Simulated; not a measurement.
# 1T-SnSeTe bilayer (AA) in a perpendicular field, part 2 of 5

Aim: how the 1T-SnSeTe bilayer (AA) screens a field along its normal, and what the field does to its bands. A positive field points along +c.

Plane-wave DFT, PBE-D3(BJ), built-in PAW (the session's first sound run).

So far. Step 2 (Relaxing the slab): The lattice constant a goes from 3.827 to 3.957 Å.

**3. Single point, field 0, start network**

A sawtooth potential applies the field, turning back in the middle of the vacuum. With the dipole correction the typed value is the field outside the slab. The induced dipole is small, so the SCF threshold is tight.

The cell differs from the one that the last finished run ended in (c 47.641 → 27.586 Å).

The input, input.yaml:

```yaml
crystal:
  lattice:
    - [3.9574178829, 0.0, 0.0]
    - [-1.9787089414, 3.42722442, 0.0]
    - [0.0, 0.0, 27.5859550299]
  atoms:
    - { symbol: Te, position: [0.6666666667, 0.3333333333, 0.3262529787] }
    - { symbol: Sn, position: [0.0, 0.0, 0.3926311831] }
    - { symbol: Se, position: [0.3333333333, 0.6666666667, 0.449898115] }
    - { symbol: Te, position: [0.6666666667, 0.3333333333, 0.5501826845] }
    - { symbol: Sn, position: [0.0, 0.0, 0.6169664945] }
    - { symbol: Se, position: [0.3333333333, 0.6666666667, 0.6737470213] }
kpoints:
  mp_grid: { grid: [12, 12, 1] }
  band_path:
    path: [[0, 0, 0], [0.5, 0, 0], [0.33333333, 0.33333333, 0], [0, 0, 0]]
    npoints: 16
hamiltonian:
  xc: pbe
  dispersion: d3bj
scf:
  occupations: { method: fermi_dirac, width: 0.05 }
  convergence: { dr2_threshold: 1.0e-10 }
efield:
  axis: 3
  dipole_correction: true
  ramp_position: 0.97
  ramp_width: 0.06
  amplitude: 0
output:
  dos: { projected: true, e_range: [-6, 5] }
  bader: true
  write_potential: true
  write_density: true
  volumetric_format: npy
  elf: true
```

The run is started by

```console
dft run input.yaml --threads 4 --pin off --max-ram 12288MiB --backend cpu --events-out ev --progress --plain --runs-dir out
```

Numbers of over 12 decimals in the logs are rounded to 6 here.

What it wrote:

```text
[...]
Crystal: 6 atoms, lattice volume = 374.147 Å³
Basis set: ecut = 420 eV, 7353 PW (Γ)
Bands: 56, of which v1, the nominal top of the filled ones, is band 46 counted from 1 (45 counted from 0)
Symmetry: 6 space group operations
[...]
k-points: 19 of 144 (time reversal used)
[...]
SCF iter   1: F=—  HF=-36949.549052 eV  |F-HF|=—  |Δ(HF+E_count)|=         —  Δρ=2.61e-3  dr2=4.97e-1  ethr=1.77e-3  p=-0.075 e·Å  D=-3.62e-2 V/Å  ΔV_dip=1.00 eV  dr2_dipole=2.71e-1  V_vac-E_F(+/−)=5.60/4.60 eV  ⟨swp⟩=8.5  Hψ=4637  notcnv=0  defer=16
efield: sawtooth ramp at fractional position 0.9700 (set: `efield.ramp_position`, or a place that a band, a saddle search or an elastic batch's reference lends), width 0.0600; the density the first Hamiltonian is built on has a dipole p = -0.075 e·Å; the dipole correction subtracts the counter field D = -3.62e-2 V/Å, which shifts the + side's vacuum level by +1.00 eV against the − side's; the planar-averaged density in the ramp window peaks in size at 4.7e-6 e/Å³
[...]
SCF iter   2: F=—  HF=-36949.599326 eV  |F-HF|=—  |Δ(HF+E_count)|=   5.03e-2  Δρ=4.13e-3  dr2=1.43e0  ethr=5.40e-4  p=0.027 e·Å  D=1.28e-2 V/Å  ΔV_dip=-0.35 eV  dr2_dipole=6.69e-1  V_vac-E_F(+/−)=5.16/5.51 eV  ⟨swp⟩=3.4  Hψ=1560  notcnv=0  defer=51  recentre
[...]
SCF iter  11: F=-36949.517328 eV  HF=-36949.517328 eV  |F-HF|=7.28e-12  |Δ(HF+E_count)|=  1.75e-10  Δρ=6.00e-8  dr2=1.37e-11  ethr=1.00e-12  p=-0.031 e·Å  D=-1.50e-2 V/Å  ΔV_dip=0.41 eV  dr2_dipole=5.36e-13  V_vac-E_F(+/−)=5.35/4.94 eV  ⟨swp⟩=12.2  Hψ=3393  notcnv=0
SCF 1 converged in 11 iterations: F = -36949.517328 eV  dr2 = 1.37e-11
[...]
NSCF: frozen V_eff on 49 k-points
efield: sawtooth ramp at fractional position 0.9700 (kept from the solve that this one continues, or follows in the run), width 0.0600; the density the first Hamiltonian is built on has a dipole p = -0.031 e·Å; the dipole correction subtracts the counter field D = -1.50e-2 V/Å, which shifts the + side's vacuum level by +0.41 eV against the − side's; the planar-averaged density in the ramp window peaks in size at 4.0e-6 e/Å³
[...]
SCF converged after 11 iterations
Free energy (F): -36949.517328 eV
[...]
Internal energy: -36949.502985 eV  (E = F + TS)
E sigma→0 (E₀):  -36949.510156 eV
Entropy (-TS):   -0.014342 eV (-2.390 meV/atom)
Fermi energy:    1.274335 eV
Dipole field:    D = -0.014975 V/Å  (p = -0.030963 e·Å, saw-weighted, corrected)
Work function:   Φ+ = 5.3512 eV   Φ− = 4.9381 eV
Levels:          The Fermi level and band energies are counted from a zero that moves with the ramp; work functions are not
[...]
--- Band table (eV; the first three rows and the last of 19) ---
  k-point 0: bands = [... 42 lower, 1.2585, 1.2585, 1.3588, 1.3588, 1.7116, 2.6435, 3.9640, 4.2314, ... 6 higher]
  k-point 1: bands = [... 42 lower, 0.7328, 0.8571, 1.1934, 1.3260, 2.2379, 2.7504, 4.2500, 4.4096, ... 6 higher]
  k-point 2: bands = [... 42 lower, -0.1823, 0.6425, 1.0096, 1.2304, 2.3854, 2.7647, 4.1928, 4.6351, ... 6 higher]
  k-point 18: bands = [... 42 lower, -0.7824, -0.4840, 0.1852, 0.4666, 1.4805, 2.3637, 4.6828, 5.2424, ... 6 higher]
--- Bader charges: 6 sites ---
  site symbol  charge [e]  shift [e]
     0     Te     -0.4097     0.0000
     1     Sn      0.9828     0.0005
     2     Se     -0.6153     0.0005
     3     Te     -0.3482     0.0000
     4     Sn      0.9949     0.0006
     5     Se     -0.6044     0.0006
  estimated error of the sums over rays = 4.8e-4 e
```

Wall time 30 s (4 threads of Intel Xeon Platinum 8375C at 2.90GHz (Ice Lake), shared host); peak memory 1.3 GiB; 1.9 min of CPU time.

The column dr2 measures how far the density is from self-consistency, as an energy; F and HF (Harris–Foulkes) agree once it is small.

Numbers from this step:

```yaml
energy_at_zero_smearing: -36949.5102 eV
work_function_upper_face: 5.351 eV
work_function_lower_face: 4.938 eV
dipole_along_the_normal: -0.03096 e·Å
step_between_the_vacuum_levels: 0.4131 eV
```

Running mean over a fixed 2.7 Å (it still follows the layers) of the planar mean; the ramp of the sawtooth is left out. Electron's electrostatic potential energy less the Fermi level against z:

```
z (Å)  electron's electrostatic potential energy less the Fermi level (eV)
  3.5                                                                 4.94
  4.0                                                                 4.94
  4.5                                                                 4.94
  5.0                                                                 4.93
  5.5                                                                 4.92
  6.0                                                                 4.87
  6.5                                                                 4.64
  7.0                                                                 3.83
  7.5                                                                 2.81
  8.0                                                                 1.99
  8.5                                                                0.592
  9.0                                                               -0.803
  9.5                                                                -1.56
 10.0                                                                -1.78
 10.5                                                                -2.63
 11.0                                                                -2.92
 11.5                                                                -2.66
 12.0                                                                -2.07
 12.5                                                                -1.23
 13.0                                                               -0.263
 13.5                                                                0.207
 14.0                                                                0.781
 14.5                                                                0.632
 15.0                                                               -0.401
 15.5                                                                -1.42
 16.0                                                                -1.63
 16.5                                                                -2.28
 17.0                                                                -2.90
 17.5                                                                -2.75
 18.0                                                                -2.25
 18.5                                                                -1.38
 19.0                                                              -0.0121
 19.5                                                                 1.69
 20.0                                                                 3.17
 20.5                                                                 4.43
 21.0                                                                 5.13
 21.5                                                                 5.30
 22.0                                                                 5.34
 22.5                                                                 5.35
 23.0                                                                 5.35
 23.5                                                                 5.35
 24.0                                                                 5.35
```

The density of states has structure finer than the step of the table below, so its rows give means over 0.2 eV, whole bins alone (the curve runs from -6 to 1.99 eV). Peaks (eV: height): -3.38: 8.34, -1.78: 7.94, -1.67: 9.44, -1.12: 11.2, -0.93: 9.22, -0.82: 14.7, 1.47: 7.99.

The density of states by energy, zero at the Fermi level; means over each step:

```
energy (eV)  density of states (states/eV a cell)
       -5.8                                 0.157
       -5.6                                     0
       -5.4                                     0
       -5.2                                     0
       -5.0                                 0.740
       -4.8                                  1.59
       -4.6                                  2.58
       -4.4                                  2.96
       -4.2                                  3.52
       -4.0                                  2.66
       -3.8                                  2.92
       -3.6                                  3.93
       -3.4                                  4.96
       -3.2                                  3.95
       -3.0                                  4.35
       -2.8                                  5.04
       -2.6                                  5.65
       -2.4                                  4.27
       -2.2                                  3.81
       -2.0                                  3.89
       -1.8                                  5.37
       -1.6                                  6.45
       -1.4                                  2.99
       -1.2                                  5.17
       -1.0                                  5.73
       -0.8                                  7.84
       -0.6                                  4.09
       -0.4                                  3.13
       -0.2                                  2.43
        0.0                                  1.69
        0.2                                  1.13
        0.4                                  3.09
        0.6                                  3.42
        0.8                                  2.70
        1.0                                  3.29
        1.2                                  3.31
        1.4                                  2.62
        1.6                                     0
```

Projected DOS per atom over height of the atomic layer and energy from the Fermi level. Layers: Te Sn Se Te Sn Se from below.

Ten even steps from '0' (0.00 states/eV) to '9' (1.96 states/eV), each cell a mean:
```
000000
001111
222222
222222
222212
200200
402501
705905
715705
514315
715416
314215
325337
335335
335324
224323
112222
223322
112110
000000
000000
000000
```
Columns: height of the atomic layer (Å) from 9 to 18.6 (not evenly spaced); rows upwards: energy from the Fermi level (eV) from -5.96 to 1.96.

Electronic bands along the path, in eV, zero at the Fermi level:

```
  point  band 43  band 44  band 45  band 46  band 47  band 48  band 49  band 50
      Γ    -0.02    -0.02     0.08     0.08     0.44     1.37     2.69     2.96
halfway    -1.76    -0.73    -0.49    -0.19     0.59     1.17     3.07     3.58
      M    -1.81    -1.16    -0.89    -0.49    -0.30     0.27     3.05     3.43
halfway    -1.80    -1.61    -1.18    -0.88     0.55     0.65     3.65     3.83
      K    -2.06    -1.76    -1.09    -0.81     0.21     1.09     3.41     3.97
halfway    -1.52    -1.40    -0.93    -0.45     1.15     1.27     3.60     3.63
      Γ    -0.02    -0.02     0.08     0.08     0.44     1.37     2.69     2.96
```

ELF in the ca plane at fractional y = 0.000, with atoms of Sn within 0.2 Å of it. It is the smooth field of the valence electrons, not physical close to the nuclei.

Ten even steps from '0' (0.00) to '9' (0.72), each cell a mean:
```
00000000000000000001233200133200000012332001
00000000000000001123444332334321001233443323
00000000000000024677776433456653113677764334
00000000000000247998887433468885215888874334
00000000000001368998887421379997226888874214
00000000000001258998887422478996226888874224
00000000000000136788886533467874114788865334
00000000000000012345565433345431002455654333
00000000000000000011233311233210000112443112
00000000000000000000133100133100000001332001
```
Columns run along c (16.0 Å, from fractional 0.07 to 0.65 of the cell), rows up along a (4.0 Å). Atoms in or near the plane, at fractional coordinates: Sn at (0.39, 0.00), Sn at (0.62, 0.00).

Valence density in the ca plane at fractional y = 0.000, with atoms of Sn within 0.2 Å of it. It is the smooth field of the valence electrons, not physical close to the nuclei.

Values in units of 1e0 e/Å³, 6 rows by 16 columns, each cell a mean:
```
0.0 0.0 0.0 0.0 0.0 0.1 1.2 5.3 0.3 0.0 0.0 0.1 0.6 5.6 0.7 0.1
0.0 0.0 0.0 0.0 0.1 0.2 0.3 0.4 0.2 0.1 0.1 0.2 0.2 0.4 0.2 0.1
0.0 0.0 0.0 0.0 0.1 0.3 0.2 0.1 0.3 0.2 0.1 0.3 0.2 0.1 0.2 0.2
0.0 0.0 0.0 0.0 0.1 0.3 0.2 0.1 0.2 0.2 0.1 0.3 0.2 0.1 0.2 0.2
0.0 0.0 0.0 0.0 0.0 0.1 0.4 1.0 0.2 0.1 0.0 0.1 0.3 1.0 0.3 0.1
0.0 0.0 0.0 0.0 0.0 0.1 1.7 8.2 0.4 0.0 0.0 0.1 0.8 8.6 0.9 0.0
```
Columns run along c (16.0 Å, from fractional 0.13 to 0.71 of the cell), rows up along a (4.0 Å). Atoms in or near the plane, at fractional coordinates: Sn at (0.39, 0.00), Sn at (0.62, 0.00).

Electrostatic potential energy in the ca plane at fractional y = 0.000, with atoms of Sn within 0.2 Å of it. With pseudopotentials it is smooth inside the atoms' cores, unlike the true potential.

Ten even steps from '0' (-16 eV) to '9' (6 eV), each cell a mean:
```
99999999999999999999871399505899999998712995
99999999999999999999874011037899999988740120
99999999999999999988777533478889999887775334
99999999999999999876677877787788998766778777
99999999999999999865467888887678998654678888
99999999999999999875567888887778998755678888
99999999999999999887777766778889998877777666
99999999999999999998876200157899999888762001
99999999999999999999872066216899999998720572
99999999999999999999861499705899999998614997
```
Columns run along c (16.0 Å, from fractional 0.07 to 0.65 of the cell; values clipped at the 3rd and 97th percentile), rows up along a (4.0 Å). Atoms in or near the plane, at fractional coordinates: Sn at (0.39, 0.00), Sn at (0.62, 0.00).

The work function of the upper face is 5.35 eV.

**4. Atoms held, field 0.05 V/Å**

input.yaml, as its differences from that of step 3:

```diff
@@ -28,6 +28,4 @@
   ramp_width: 0.06
-  amplitude: 0
+  amplitude: 0.05
 output:
-  dos: { projected: true, e_range: [-6, 5] }
-  bader: true
   write_potential: true
@@ -35,2 +33 @@
   volumetric_format: npy
-  elf: true
```

What it wrote:

```text
[...]
Crystal: 6 atoms, lattice volume = 374.147 Å³
Basis set: ecut = 420 eV, 7353 PW (Γ)
Bands: 56, of which v1, the nominal top of the filled ones, is band 46 counted from 1 (45 counted from 0)
Symmetry: 6 space group operations
[...]
k-points: 19 of 144 (time reversal used)
[...]
k-point 0: bands = [... 42 lower, 1.2534, 1.2534, 1.3535, 1.3535, 1.7094, 2.6407, 3.9544, 4.2288, ... 6 higher]
  k-point 1: bands = [... 42 lower, 0.7261, 0.8528, 1.1882, 1.3211, 2.2351, 2.7473, 4.2443, 4.4058, ... 6 higher]
  k-point 2: bands = [... 42 lower, -0.1865, 0.6385, 1.0044, 1.2259, 2.3809, 2.7620, 4.1872, 4.6321, ... 6 higher]
  k-point 18: bands = [... 42 lower, -0.7856, -0.4896, 0.1832, 0.4613, 1.4760, 2.3600, 4.6765, 5.2389, ... 6 higher]
[key lines of the parts left out:]
SCF converged after 11 iterations
Free energy (F): -36949.516890 eV
Fermi energy:    1.269738 eV
Dipole field:    D = 0.006507 V/Å  (p = 0.013455 e·Å, saw-weighted, corrected)
```

Wall time 20 s (4 threads); peak memory 1.1 GiB; 78 s of CPU time.

The dipole is 0.0135 e·Å, 0.0444 e·Å from its value without field.

**5. Atoms held, field -0.05 V/Å**

input.yaml, as its differences from that of step 4:

```diff
@@ -28,3 +28,3 @@
   ramp_width: 0.06
-  amplitude: 0.05
+  amplitude: -0.05
 output:
```

What it wrote:

```text
[...]
Crystal: 6 atoms, lattice volume = 374.147 Å³
Basis set: ecut = 420 eV, 7353 PW (Γ)
Bands: 56, of which v1, the nominal top of the filled ones, is band 46 counted from 1 (45 counted from 0)
Symmetry: 6 space group operations
[...]
k-points: 19 of 144 (time reversal used)
[...]
k-point 0: bands = [... 42 lower, 1.2633, 1.2633, 1.3640, 1.3640, 1.7136, 2.6462, 3.9732, 4.2337, ... 6 higher]
  k-point 1: bands = [... 42 lower, 0.7393, 0.8612, 1.1983, 1.3308, 2.2403, 2.7534, 4.2552, 4.4131, ... 6 higher]
  k-point 2: bands = [... 42 lower, -0.1781, 0.6464, 1.0144, 1.2347, 2.3896, 2.7673, 4.1978, 4.6378, ... 6 higher]
  k-point 18: bands = [... 42 lower, -0.7795, -0.4787, 0.1870, 0.4718, 1.4847, 2.3672, 4.6889, 5.2456, ... 6 higher]
[key lines of the parts left out:]
SCF converged after 11 iterations
Free energy (F): -36949.519986 eV
Fermi energy:    1.278709 eV
Dipole field:    D = -0.036458 V/Å  (p = -0.075383 e·Å, saw-weighted, corrected)
```

Run time: 20 s. Hardware: 4 threads; peak memory 1.1 GiB.

The dipole is -0.0754 e·Å, -0.0444 e·Å from its value without field.

**6. Single point, field 0.1 V/Å**

input.yaml, as its differences from that of step 5:

```diff
@@ -26,5 +26,5 @@
   dipole_correction: true
-  ramp_position: 0.97
-  ramp_width: 0.06
-  amplitude: -0.05
+  ramp_position: 0.9601
+  ramp_width: 0.0732
+  amplitude: 0.1
 output:
```

What it wrote:

```text
[...]
Crystal: 6 atoms, lattice volume = 374.147 Å³
Basis set: ecut = 420 eV, 7353 PW (Γ)
Bands: 56, of which v1, the nominal top of the filled ones, is band 46 counted from 1 (45 counted from 0)
Symmetry: 6 space group operations
[...]
k-points: 19 of 144 (time reversal used)
[...]
k-point 0: bands = [... 42 lower, 1.2546, 1.2546, 1.3545, 1.3545, 1.7134, 2.6442, 3.9508, 4.2327, ... 6 higher]
  k-point 1: bands = [... 42 lower, 0.7256, 0.8549, 1.1893, 1.3226, 2.2386, 2.7505, 4.2445, 4.4084, ... 6 higher]
  k-point 2: bands = [... 42 lower, -0.1842, 0.6408, 1.0056, 1.2278, 2.3826, 2.7656, 4.1874, 4.6351, ... 6 higher]
  k-point 18: bands = [... 42 lower, -0.7824, -0.4889, 0.1876, 0.4624, 1.4778, 2.3627, 4.6764, 5.2416, ... 6 higher]
[key lines of the parts left out:]
SCF converged after 11 iterations
Free energy (F): -36949.518673 eV
Fermi energy:    1.271475 eV
Dipole field:    D = 0.027995 V/Å  (p = 0.057884 e·Å, saw-weighted, corrected)
```

Wall time 19 s (4 threads); peak memory 1.1 GiB; 72 s of CPU time.

The dipole is 0.0579 e·Å, 0.0888 e·Å from its value without field.

**7. Single point, field 0.2 V/Å**

input.yaml, as its differences from that of step 6:

```diff
@@ -28,3 +28,3 @@
   ramp_width: 0.0732
-  amplitude: 0.1
+  amplitude: 0.2
 output:
```

What it wrote:

```text
[...]
Crystal: 6 atoms, lattice volume = 374.147 Å³
Basis set: ecut = 420 eV, 7353 PW (Γ)
Bands: 56, of which v1, the nominal top of the filled ones, is band 46 counted from 1 (45 counted from 0)
Symmetry: 6 space group operations
[...]
k-points: 19 of 144 (time reversal used)
[...]
k-point 0: bands = [... 42 lower, 1.2481, 1.2481, 1.3483, 1.3483, 1.7127, 2.6426, 3.9338, 4.2317, ... 6 higher]
  k-point 1: bands = [... 42 lower, 0.7161, 0.8505, 1.1826, 1.3171, 2.2365, 2.7485, 4.2350, 4.4049, ... 6 higher]
  k-point 2: bands = [... 42 lower, -0.1876, 0.6370, 0.9992, 1.2232, 2.3773, 2.7645, 4.1775, 4.6315, ... 6 higher]
  k-point 18: bands = [... 42 lower, -0.7848, -0.4962, 0.1879, 0.4561, 1.4727, 2.3596, 4.6674, 5.2379, ... 6 higher]
[key lines of the parts left out:]
SCF converged after 11 iterations
Free energy (F): -36949.528905 eV
Fermi energy:    1.266362 eV
Dipole field:    D = 0.070979 V/Å  (p = 0.146761 e·Å, saw-weighted, corrected)
```

The job ended after 18 s (4 threads; peak memory 1.1 GiB).

The dipole is 0.147 e·Å, 0.178 e·Å from its value without field.

[end of part 2 of 5]

[Logs are printed without paths, hosts, clocks, repeated set-up lines and the standing remarks that a program may print on its own settings, such as how far it seeks lower states.]

[Hosts, paths, dates, database ids (printed as entryN), source tags and the programs' standing remarks are cut or masked in the printed files.]

[Maps of the electrostatic potential energy from the program leave out the sawtooth potential of an applied field or a dipole correction, so their vacuum need not be flat; planar profiles and work functions include it.]

[The density of states shown here was stored with 400 of the rows of the run's finer table, so its peaks can read low, often by over a quarter, or be missed, and its means over a window can be off by a tenth or more.]
